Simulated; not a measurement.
Computed results, one entry a study.

**1T-TaSeTe bilayer (AA) in a perpendicular field**

The cell holds 6 atoms: 2 Te, 2 Ta and 2 Se. Cell: a = 3.540 Å, b = 3.540 Å, c = 27.947 Å, α = 90.0°, β = 90.0°, γ = 120.0°. Regions: layer 1: 1T-TaSeTe, 3 atoms (1 Te, 1 Ta and 1 Se); layer 2: 1T-TaSeTe, 3 atoms (1 Te, 1 Ta and 1 Se). Vacuum lies along c.

```xyz
6
Lattice="3.5399 0.0000 0.0000 -1.7700 3.0657 0.0000 0.0000 0.0000 27.9466" Properties=species:S:1:pos:R:3
Te    1.7700    1.0219    9.0000
Ta    0.0000    0.0000   10.9079
Se    0.0000    2.0438   12.5060
Te    1.7700    1.0219   15.4396
Ta    0.0000    0.0000   17.3330
Se    0.0000    2.0438   18.9466
```

* method: plane-wave DFT, PBE-D3(BJ), built-in PAW (and 3 further levels or steps)
* program: unnamed code
* settings of one run: cutoff 420 eV, 12×12×1 k-mesh, smearing width 0.05 eV, 2 layers, stack 1T-TaSeTe bilayer (AA), PAW set soft 2
* cost: 10 runs, 7.3 min in all on 4 threads of Intel Xeon Platinum 8375C at 2.90GHz (Ice Lake), shared host (the runs of this entry)
* notes: The program’s warnings: xc potential rough in thin density. There is no gap over 0.03 eV, with or without the field. The first relaxation ran with spin and lost its moment, and the later runs have none; other magnetic states were not tried. Spin-orbit coupling is left out, which matters for the bands of elements this heavy.
* gap without field: none
* work function, upper face: 4.78 eV
* step between the vacuum levels: 0.537 eV
* equivalent conductor thickness, atoms held: 12.4 Å
* equivalent conductor thickness, atoms relaxed: 12.4 Å

The induced dipole equals that of a perfect conductor 12.41 Å thick, while the outer atoms lie 9.95 Å apart. The two faces differ: the vacuum level above lies 0.54 eV higher than the one below.

[Logs are printed without paths, hosts, clocks, repeated set-up lines and the standing remarks that a program may print on its own settings, such as how far it seeks lower states.]

[Hosts, paths, dates, database ids (printed as entryN), source tags and the programs' standing remarks are cut or masked in the printed files.]

[Maps of the electrostatic potential energy from the program leave out the sawtooth potential of an applied field or a dipole correction, so their vacuum need not be flat; planar profiles and work functions include it.]
